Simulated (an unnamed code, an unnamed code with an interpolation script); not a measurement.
# G0W0 band structure of YPO4 (I4_1/amd)

Aim: the G0W0 bands of YPO4 (I4_1/amd) along the symmetry lines, with the gap off the mesh.

Calculated with the unnamed code; LDA, Wannier functions and G0W0, plane waves, PAW.

The database entry behind the starting cell differs from later determinations by our own check (impure mineral, about 0.2 % long), so it need not match the best structure at ambient conditions.

## 1. The structure

Symmetry: I4_1/amd, No. 141, tetragonal system. The conventional cell has a = 6.895 Å, b = 6.895 Å, c = 6.028 Å, α = 90.00°, β = 90.00°, γ = 90.00°. Nearest to Y lie 8 O at 2.31 to 2.38 Å. Nearest to P lie 4 O at 1.54 Å. O has 1 P at 1.54 Å and 2 Y at 2.31 to 2.38 Å nearest. Farther neighbours and most contacts between anions are not listed.

The cell and positions come from the Crystallography Open Database and are kept as given unless a step says otherwise.

## 2. LDA bands

The cheap functional maps the bands first; the places of the edges decide which points the dearer methods must see.

This step: DFT, LDA, plane waves, PAW; PAW set soft_1.

File input.yaml:

```yaml
crystal:
  lattice:
    - [-3.44735, 3.44735, 3.0138]
    - [3.44735, -3.44735, 3.0138]
    - [3.44735, 3.44735, -3.0138]
  atoms:
    - { symbol: "Y", position: [0.75, 0.25, 0.5] }
    - { symbol: "Y", position: [0.0, 0.0, 0.0] }
    - { symbol: P, position: [0.5, 0.5, 0.0] }
    - { symbol: P, position: [0.25, 0.75, 0.5] }
    - { symbol: O, position: [0.1661, 0.3408, 0.8253] }
    - { symbol: O, position: [0.0908, 0.7655, 0.6747] }
    - { symbol: O, position: [0.5155, 0.3408, 0.1747] }
    - { symbol: O, position: [0.0908, 0.4161, 0.3253] }
    - { symbol: O, position: [0.5839, 0.9092, 0.6747] }
    - { symbol: O, position: [0.6592, 0.8339, 0.1747] }
    - { symbol: O, position: [0.2345, 0.9092, 0.3253] }
    - { symbol: O, position: [0.6592, 0.4845, 0.8253] }
kpoints:
  mp_grid: { grid: [4, 4, 4] }
  band_path:
    path:
      - [[0.0, 0.0, 0.0], [0.0, 0.0, 0.5], [-0.5, 0.5, 0.5], [0.0, 0.0, 0.0], [0.44107247, 0.44107247, -0.44107247]]
      - [[-0.44107247, 0.55892753, 0.44107247], [-0.5, 0.5, 0.5]]
      - [[0.0, 0.0, 0.5], [0.25, 0.25, 0.25], [0.0, 0.5, 0.0], [0.0, 0.0, 0.0]]
    npoints: 10
hamiltonian:
  xc: lda
  pseudopotentials: { kind: paw, paw: { folder: soft_1 }, xc_functional: pbe }
scf:
  occupations: { method: fermi_dirac, width: 0.02 }
  n_extra_bands: 76
output:
  eigenvalues: true
  forces: true
  stress: true
  fatbands: true
  write_density: true
  write_potential: true
  elf: true
  volumetric_format: npy
```

Run with:

```
$ dft run input.yaml --threads 2 --pin off --max-ram 92160MiB --backend cuda --events-out ev --progress --plain --runs-dir out --devices 1 --max-vram 13GiB
```

Numbers of over 12 decimals in the logs are rounded to 6 here.

The log of the run:

```text
scf.n_extra_bands = 76 over 40 filled bands (N_el = 80.0): the run solves 116 bands
GPUs: using 1 of 1 available (devices: 1).
Engine: dft, x86_64-unknown-linux-gnu
Pseudopotentials: kind: paw
Pseudopotential: Y, paw, valence charge 11, recommended cutoff 420 eV (normal), soft_1/Y.paw
Pseudopotential: P, paw, valence charge 5, recommended cutoff 420 eV (normal), soft_1/P.paw
Pseudopotential: O, paw, valence charge 6, recommended cutoff 420 eV (normal), soft_1/O.paw
Functional definition: SPW92
  exchange = slater_x
  correlation = pw_c
device memory: the entry about to start is reckoned to put 4.1 GiB on a device that reports 63.0 GiB free (of which the cap on the GPU budget leaves the run 13.0 GiB)
GPU FFT provider: cuFFT
GPU libraries: cuBLAS 13.8.2, cuFFT 12.4.0, cuSOLVER 12.3.4
Crystal: 12 atoms, lattice volume = 143.267 Å³
Basis set: ecut = 420 eV, 2783 PW (Γ)
Bands: 116, of which v1, the nominal top of the filled ones, is band 40 counted from 1 (39 counted from 0)
Symmetry: 16 space group operations
Space group: I41/amd (ITA 141), of the structure as read, at distance tolerance 5.2e-5 Å
k-points: 13 of 64
Non-local potential: Y, projectors of the file, l = 0: 3, l = 1: 2, l = 2: 2, l = 3: 1
Non-local potential: P, projectors of the file, l = 0: 2, l = 1: 2, l = 2: 1
Non-local potential: O, projectors of the file, l = 0: 2, l = 1: 2, l = 2: 1
PAW form: soft (Blöchl's): semilocal exchange-correlation on the pseudo side does not see the compensation charge
PAW frozen core: Y, regenerated for the run's functional, and the local potential with it (the file was generated under x = pbe(κ = 0.804, μ = 0.219515), c = pbe(β = 0.066725))
PAW frozen core: P, regenerated for the run's functional, and the local potential with it (the file was generated under x = pbe(κ = 0.804, μ = 0.219515), c = pbe(β = 0.066725))
PAW frozen core: O, regenerated for the run's functional, and the local potential with it (the file was generated under x = pbe(κ = 0.804, μ = 0.219515), c = pbe(β = 0.066725))
PAW one-centre angular grid: Y, 590 points (default); XC on 64 Gauss nodes
PAW one-centre angular grid: P, 110 points (default); XC on 64 Gauss nodes
PAW one-centre angular grid: O, 110 points (default); XC on 64 Gauss nodes
Initial density: superposition of atomic densities (chi_scale 0.1, normalization cell, long waves kept (reshape's long-wave potential 0.02 eV rms))
Initial wavefunctions: pseudopotential atomic-orbital guess
GPU buffer pool allocated for 64000 grid points (all kernels)
GPU transforms: local potential and band sums: pruned to the plane-wave sphere, on 40×40×40
Functional: x = slater, c = lda
SCF iter   1: F=—  HF=-13407.369459 eV  |F-HF|=—  |Δ(HF+E_count)|=         —  Δρ=8.38e-2  dr2=1.42e1  ethr=3.10e-3  ⟨swp⟩=6.1  Hψ=7824  notcnv=0  defer=497
preconditioner: auto → Resta (q_TF=auto, 2.476 Å⁻¹)  ε∞=1.9  [insulator: Δε(μ)=5.139 eV  Ē_g=29.057 eV  σ=0.020 eV  W_gap=1.00  n_scr=42 (ndim 8)  ℏωp=27.0 eV  f_vac=0.000  D(μ)=0.00/eV (n_scr^D=0)  ε∞_Penn≈1.9]
SCF iter   2: F=—  HF=-13403.511445 eV  |F-HF|=—  |Δ(HF+E_count)|=    3.86e0  Δρ=3.70e-2  dr2=2.42e0  ethr=3.10e-3  ⟨swp⟩=3.0  Hψ=2357  notcnv=0  defer=893
SCF iter   3: F=—  HF=-13402.791167 eV  |F-HF|=—  |Δ(HF+E_count)|=   7.20e-1  Δρ=6.33e-3  dr2=4.48e-2  ethr=3.03e-3  ⟨swp⟩=3.2  Hψ=1191  notcnv=0  defer=893
SCF iter   4: F=—  HF=-13402.785827 eV  |F-HF|=—  |Δ(HF+E_count)|=   5.34e-3  Δρ=9.34e-4  dr2=1.19e-3  ethr=5.60e-5  ⟨swp⟩=2.9  Hψ=1451  notcnv=0  defer=893
SCF iter   5: F=—  HF=-13402.785713 eV  |F-HF|=—  |Δ(HF+E_count)|=   1.14e-4  Δρ=1.83e-4  dr2=4.46e-5  ethr=1.48e-6  ⟨swp⟩=2.8  Hψ=1481  notcnv=0  defer=893
SCF iter   6: F=—  HF=-13402.785615 eV  |F-HF|=—  |Δ(HF+E_count)|=   9.83e-5  Δρ=2.12e-5  dr2=5.72e-7  ethr=5.57e-8  ⟨swp⟩=2.3  Hψ=1500  notcnv=0  defer=893
SCF iter   7: F=-13402.785615 eV  HF=-13402.785615 eV  |F-HF|=1.54e-8  |Δ(HF+E_count)|=   6.74e-8  Δρ=4.07e-6  dr2=2.62e-8  ethr=1.25e-10  ⟨swp⟩=19.4  Hψ=14775  notcnv=0
SCF 1 converged in 7 iterations: F = -13402.785615 eV  dr2 = 2.62e-8
[...]
device memory: the entry about to start is reckoned to put 3.2 GiB on a device that reports 63.3 GiB free (of which the cap on the GPU budget leaves the run 13.0 GiB)
NSCF: frozen V_eff on 83 k-points
SCF converged after 7 iterations
Free energy (F): -13402.785615 eV
Harris-Foulkes:  -13402.785615 eV  (|F-HF|=1.54e-8)
Internal energy: -13402.785615 eV  (E = F + TS)
E sigma→0 (E₀):  -13402.785615 eV
Fermi energy:    9.313203 eV
--- Per-component energies (eV) ---
  E_band       = -318.721975
  E_kinetic    = 2148.465625
  E_local      = -4214.068057  (includes V_loc(G=0)·N_el)
  E_nonlocal   = 555.381505
  E_hartree    = 1459.459810
  E_xc         = -1070.952689
  E_vxc        = -1268.959831  (∫ρ·V_xc dr)
  E_paw        = -7704.846198  (= ΣΔE_a)
  E_vpaw       = -458.473361  (= ΣTr[D̂ρ^β])
  E_aug_tail   = 0.006581  (compensation charges beyond the density's cutoff)
  E_ewald      = -4577.901437
  E_core_change = 1.669245  (= ΣΔE_core)
  E_smearing   = -0.000000  (= −TS)
  E_closure    = -0.000000  (closes the sum)
  Σ components = -13402.785615   (vs F -13402.785615, Δ=0.00e0)
--- Forces (eV/Å), atoms counted from 1 ---
  atom   1  Y      0.00000000     0.00000000     0.00000000
  atom   2  Y      0.00000000     0.00000000     0.00000000
  atom   3  P      0.00000000     0.00000000     0.00000000
  atom   4  P      0.00000000     0.00000000     0.00000000
  atom   5  O      0.00000000    -0.15075166    -0.24647316
  atom   6  O      0.15075166     0.00000000    -0.24647316
  atom   7  O      0.00000000     0.15075166    -0.24647316
  atom   8  O     -0.15075166    -0.00000000    -0.24647316
  atom   9  O     -0.00000000     0.15075166     0.24647316
  atom  10  O      0.15075166     0.00000000     0.24647316
  atom  11  O     -0.00000000    -0.15075166     0.24647316
  atom  12  O     -0.15075166    -0.00000000     0.24647316
  max |Σ_I F_I| component: 1.67e-16 eV/Å
--- Stress (GPa, compression-positive) ---
       -4.383828       0.000000      -0.000000
        0.000000      -4.383828       0.000000
        0.000000      -0.000000      -5.370859
  P = ⅓ Tr σ = -4.7128 GPa (-47.128 kbar)
--- Band table (eV; the first three rows and the last of 13) ---
  k-point 0: bands = [... 36 lower, 5.8856, 5.8856, 5.8966, 6.4043, 12.4128, 12.4662, 13.3190, 13.5618, ... 72 higher]
  k-point 1: bands = [... 36 lower, 5.8139, 5.8392, 5.8935, 6.2191, 12.2491, 12.8155, 13.0550, 13.4187, ... 72 higher]
  k-point 2: bands = [... 36 lower, 5.6505, 5.6505, 5.9375, 5.9375, 12.3121, 12.3121, 13.3872, 13.3872, ... 72 higher]
  k-point 12: bands = [... 36 lower, 5.3503, 5.3503, 5.7079, 5.7079, 13.0593, 13.0593, 13.6120, 13.6120, ... 72 higher]
```

Run time: 12 s. Hardware: 1 × NVIDIA H100 80GB HBM3 (shared by 6 runs) with 2 threads of AMD EPYC 7R13 (Zen 3), shared host; peak memory 1 GiB; 14 s of CPU time.

Reading the cycles: dr2 is the Hartree energy of the density residual (eV), the measure of convergence; HF is the Harris–Foulkes estimate of the energy, which meets the free energy F at convergence.

Numbers from this step:

- pressure: -4.713 GPa
- filled bands: 40
- gap: 5.801 eV
- valence top at: Γ
- conduction bottom at: k = (0.000, 0.000, 0.350)
- least direct gap: 6.008 eV

The gap is indirect, with the least direct gap 0.21 eV higher. The pressure of -5 GPa says that this functional would shrink the cell; it is kept.

Valence density in the ac plane of the conventional cell at fractional y = 0.000, with atoms of Y and P and O within 0.2 Å of it. It is the smooth field of the valence electrons, not physical close to the nuclei.

Ten even steps from '0' (0.0 e/Å³) to '9' (7.6 e/Å³), each cell a mean:
```
4310000000000000024
2100000001100000012
0000000023310000000
0011100143420001100
0147410134420027620
0159610012210039831
0134200000000013321
0011000000000000110
0000000000000000000
0000000000000000000
0000000000000000000
0000000000000000000
0000012110012100000
1000147410136620001
3200169510038930013
3410034200014410034
```
Columns run along a (6.9 Å), rows up along c (6.0 Å), edges of the conventional cell, whose origin can differ from the input's. Atoms in or near the plane, at fractional coordinates: Y at (0.50, 0.75), Y at (0.00, 0.00), P at (0.00, 0.50), P at (0.50, 0.25), O at (0.67, 0.09), O at (0.33, 0.09), O at (0.17, 0.66), O at (0.83, 0.66).

ELF in the ac plane of the conventional cell at fractional y = 0.000, with atoms of Y and P and O within 0.2 Å of it. It is the smooth field of the valence electrons, not physical close to the nuclei.

Values, 9 rows by 16 columns, each cell a mean:
```
0.76 0.76 0.30 0.13 0.39 0.49 0.36 0.30 0.30 0.30 0.45 0.47 0.23 0.14 0.63 0.80
0.31 0.32 0.45 0.46 0.22 0.14 0.63 0.80 0.77 0.77 0.29 0.14 0.39 0.49 0.35 0.29
0.26 0.67 0.67 0.71 0.71 0.26 0.70 0.77 0.69 0.80 0.36 0.52 0.76 0.64 0.74 0.42
0.33 0.75 0.67 0.71 0.76 0.26 0.20 0.45 0.49 0.31 0.14 0.61 0.78 0.63 0.76 0.52
0.03 0.33 0.51 0.43 0.26 0.07 0.08 0.11 0.12 0.09 0.05 0.16 0.38 0.49 0.45 0.11
0.26 0.26 0.15 0.05 0.03 0.10 0.22 0.27 0.27 0.26 0.15 0.05 0.03 0.10 0.23 0.27
0.12 0.09 0.05 0.17 0.38 0.49 0.45 0.10 0.04 0.33 0.51 0.43 0.26 0.06 0.07 0.11
0.49 0.31 0.13 0.62 0.77 0.63 0.77 0.52 0.34 0.74 0.67 0.71 0.76 0.25 0.21 0.45
0.68 0.80 0.35 0.52 0.77 0.64 0.73 0.42 0.27 0.68 0.68 0.70 0.70 0.27 0.69 0.76
```
Columns run along a (6.9 Å), rows up along c (6.0 Å), edges of the conventional cell, whose origin can differ from the input's. Atoms in or near the plane, at fractional coordinates: Y at (0.50, 0.75), Y at (0.00, 0.00), P at (0.00, 0.50), P at (0.50, 0.25), O at (0.67, 0.09), O at (0.33, 0.09), O at (0.17, 0.66), O at (0.83, 0.66).

## 3. Wannier functions (O:2p Y:4d) on 8×8×8

Localised functions give a small Hamiltonian that interpolates between mesh points at no cost.

This step: maximally localised Wannier functions, LDA, plane waves, PAW; PAW set soft_1.

input.yaml, the sections that differ from step 2:

```yaml
kpoints:
  mp_grid: { grid: [4, 4, 4] }
scf:
  occupations: { method: fixed }
  n_extra_bands: 76
output:
  wannier:
    kmesh: [8, 8, 8]
    projections: [{ species: O, l: p, shell: 2 }, { species: "Y", l: d, shell: 4 }]
    minimise: true
    write_hr: true
    seedname: w
    conv_tol: 1.0e-06
    max_iter: 20000
    stability_check: false
    disentanglement:
      window: [2.35, 19.6]
      frozen_window: [2.35, 12.71]
      conv_tol: 1.0e-08
# crystal, hamiltonian: as in step 2
```

The log of the run:

```text
[...]
GPUs: using 1 of 1 available (devices: 1).
[...]
GPU FFT provider: cuFFT
GPU libraries: cuBLAS 13.8.2, cuFFT 12.4.0, cuSOLVER 12.3.4
Crystal: 12 atoms, lattice volume = 143.267 Å³
Basis set: ecut = 420 eV, 2783 PW (Γ)
Bands: 116, of which v1, the nominal top of the filled ones, is band 40 counted from 1 (39 counted from 0)
Symmetry: 16 space group operations
[...]
k-points: 13 of 64
[...]
GPU buffer pool allocated for 64000 grid points (all kernels)
[...]
SCF iter   1: F=—  HF=-13407.369648 eV  |F-HF|=—  |Δ(HF+E_count)|=         —  Δρ=8.38e-2  dr2=1.42e1  ethr=3.10e-3  ⟨swp⟩=4.4  Hψ=5483  notcnv=0  defer=934
[...]
SCF iter   8: F=-13402.785615 eV  HF=-13402.785615 eV  |F-HF|=1.54e-9  |Δ(HF+E_count)|=   1.22e-8  Δρ=2.09e-6  dr2=4.36e-9  ethr=1.25e-10  ⟨swp⟩=13.8  Hψ=12751  notcnv=0
SCF 1 converged in 8 iterations: F = -13402.785615 eV  dr2 = 4.36e-9
[...]
NSCF: frozen V_eff on 13 k-points
the band table was solved once the SCF had ended and its energy, with any forces and stress, was formed, with the checks that follow a solve (5646 applications of the Hamiltonian). They found nothing against the state; the energy, forces and stress were not computed again (output.eigenvalues in the input reference)
[...]
the Wannier pass solved 63 of the 512 points of its mesh, and has the states at the others by symmetry: states obtained by the crystal's operations at points that were solved too leave a residual of 4.23e-13 eV (read by the count's bands and the next), within 6.67e-6 eV
SCF converged after 8 iterations
Free energy (F): -13402.785615 eV
[...]
Internal energy: -13402.785615 eV  (E = F + TS)
E sigma→0 (E₀):  -13402.785615 eV
Fermi energy:    6.404288 eV
[...]
--- Band table (eV; the first three rows and the last of 13) ---
  k-point 0: bands = [... 36 lower, 5.8856, 5.8856, 5.8966, 6.4043, 12.4128, 12.4662, 13.3190, 13.5618, ... 72 higher]
  k-point 1: bands = [... 36 lower, 5.8139, 5.8392, 5.8934, 6.2191, 12.2490, 12.8155, 13.0550, 13.4186, ... 72 higher]
  k-point 2: bands = [... 36 lower, 5.6504, 5.6504, 5.9375, 5.9375, 12.3120, 12.3120, 13.3872, 13.3872, ... 72 higher]
  k-point 12: bands = [... 36 lower, 5.3503, 5.3503, 5.7079, 5.7079, 13.0593, 13.0593, 13.6120, 13.6120, ... 72 higher]
Wannier search: line search 1 of at most 20000: gauge-dependent spread (as the search counts it) 16.4799427 Å², largest recent change 5.8e0 Å² against conv_tol 1.0e-6 Å², 0 stops escaped
[...]
```

Wall time 62 s (1 × NVIDIA H100 80GB HBM3 (shared by 6 runs) with 2 threads); peak memory 2.4 GiB.

This step gave:

| Property | Result |
| --- | --- |
| gauge-invariant spread | 60.32 Å² |
| diagonal spread | 0.01733 Å² |
| off-diagonal spread | 7.067 Å² |
| total spread | 67.41 Å² |
| least projectability | 0.01388 |
| localisation steps | 284 |
| disentanglement steps | 320 |
| r.m.s. interpolation error | 9.69e-4 eV |
| r.m.s. error near the gap | 0.001219 eV |

Near the gap the model misses directly solved bands by 1.2 meV r.m.s. and by 26 meV at most in the window tested. This tests the starting bands, not the corrections carried with them.

Wannier functions, by row:

```
function  x (Å)   y (Å)   z (Å)  spread (Å²)  nearest atom  distance (Å)
       1  3.447   2.399  -0.882        1.626            O5         0.174
       2  3.447   2.366  -0.857        1.255            O5          0.16
       3  3.447   3.064  -0.292        3.037            P3         0.482
       4  4.496       0   0.625        1.626            O6         0.174
       5  3.831       0   1.215        3.037            P4         0.482
       6  4.529       0    0.65        1.255            O6          0.16
       7      0   1.048   2.132        1.626            O7         0.174
       8      0   1.082   2.157        1.255            O7          0.16
       9      0   0.383   2.722        3.037            P3         0.482
      10  2.399       0   0.625        1.626            O8         0.174
      11  3.064       0   1.215        3.037            P4         0.482
      12  2.366       0    0.65        1.255            O8          0.16
      13  3.447   1.048   2.389        1.626            O9         0.174
      14  3.447   1.082   2.364        1.255            O9          0.16
      15  3.447   0.383   1.799        3.037            P4         0.482
      16  1.048       0   3.896        1.626           O10         0.174
      17  0.383       0   3.306        3.037            P3         0.482
      18  1.082       0   3.871        1.255           O10          0.16
      19  3.447  -1.048   2.389        1.626           O11         0.174
      20  3.447  -1.082   2.364        1.255           O11          0.16
      21  3.447  -0.383   1.799        3.037            P4         0.482
      22  2.399   3.447   0.882        1.626           O12         0.174
      23  3.064   3.447   0.292        3.037            P3         0.482
      24  2.366   3.447   0.857        1.255           O12          0.16
      25      0   3.447   1.507        1.992            Y1             0
      26      0   3.447   1.429        1.883            Y1         0.078
      27      0   3.447   1.585        1.883            Y1         0.078
      28      0   3.447   1.507        2.278            Y1             0
      29      0   3.447   1.507        1.995            Y1             0
      30      0       0       0        1.992            Y2             0
      31      0       0   0.078        1.883            Y2         0.078
      32      0       0  -0.078        1.883            Y2         0.078
      33      0       0       0        2.278            Y2             0
      34      0       0       0        1.995            Y2             0
```

Frozen up to 6.30 eV; above it the model need not follow the bands. Electronic bands along the path, in eV, zero at the valence-band top:

```
     point  band 37  band 38  band 39  band 40  band 41  band 42  band 43  band 44
         Γ    -0.52    -0.52    -0.51     0.00     6.01     6.06     6.91     7.21
   halfway    -0.59    -0.57    -0.51    -0.19     5.84     6.43     6.72     7.01
         X    -0.75    -0.75    -0.47    -0.47     5.91     5.91     6.98     6.98
   halfway    -0.83    -0.83    -0.60    -0.60     6.25     6.25     6.98     6.98
         M    -1.05    -1.05    -0.70    -0.70     6.66     6.66     7.21     7.21
   halfway    -0.78    -0.57    -0.55    -0.40     5.97     6.51     6.58     7.09
         Γ    -0.52    -0.52    -0.51     0.00     6.01     6.06     6.91     7.21
   halfway    -0.86    -0.18    -0.18    -0.11     6.44     6.77     6.77     7.10
         Z    -1.17    -0.83    -0.57    -0.57     6.64     6.67     7.05     7.08
jump to Z0    -1.17    -0.83    -0.57    -0.57     6.64     6.67     7.05     7.08
   halfway    -1.11    -0.95    -0.65    -0.65     6.64     6.67     7.16     7.17
         M    -1.05    -1.05    -0.70    -0.70     6.66     6.66     7.21     7.21
 jump to X    -0.75    -0.75    -0.47    -0.47     5.91     5.91     6.98     6.98
   halfway    -0.86    -0.86    -0.46    -0.46     5.96     5.96     7.06     7.06
         P    -0.96    -0.96    -0.46    -0.46     6.00     6.00     7.13     7.13
   halfway    -0.85    -0.74    -0.36    -0.27     6.11     6.15     7.07     7.20
         N    -0.84    -0.80    -0.20    -0.15     6.21     6.40     6.93     7.08
   halfway    -0.65    -0.39    -0.26    -0.09     6.10     6.61     6.64     7.13
         Γ    -0.52    -0.52    -0.51     0.00     6.01     6.06     6.91     7.21
```

The same for Kohn-Sham, solved directly:

```
point  band 37  band 38  band 39  band 40  band 41  band 42  band 43  band 44
    Γ    -0.52    -0.52    -0.51     0.00     6.01     6.06     6.91     7.16
    X    -0.75    -0.75    -0.47    -0.47     5.91     5.91     6.98     6.98
    M    -1.05    -1.05    -0.70    -0.70     6.66     6.66     7.21     7.21
    Γ    -0.52    -0.52    -0.51     0.00     6.01     6.06     6.91     7.16
    Z    -1.17    -0.83    -0.57    -0.57     6.64     6.67     7.06     7.07
   Z0    -1.17    -0.83    -0.57    -0.57     6.64     6.67     7.06     7.07
    M    -1.05    -1.05    -0.70    -0.70     6.66     6.66     7.21     7.21
    X    -0.75    -0.75    -0.47    -0.47     5.91     5.91     6.98     6.98
    P    -0.96    -0.96    -0.46    -0.46     6.00     6.00     7.09     7.09
    N    -0.84    -0.80    -0.20    -0.15     6.21     6.38     6.90     7.02
    Γ    -0.52    -0.52    -0.51     0.00     6.01     6.06     6.91     7.16
```

(Part 1 of 2 ends here.)

[Paths, hosts, dates, memory and timing lines, banners, echoed tables and standing remarks are left out of the program output.]

[Logs are printed without paths, hosts, clocks, repeated set-up lines and the standing remarks that a program may print on its own settings, such as how far it seeks lower states.]

[Runs of the session that timed out or met a known fault of the program may be left out.]

[Hosts, paths, dates, database ids (printed as entryN), source tags and the programs' standing remarks are cut or masked in the printed files.]
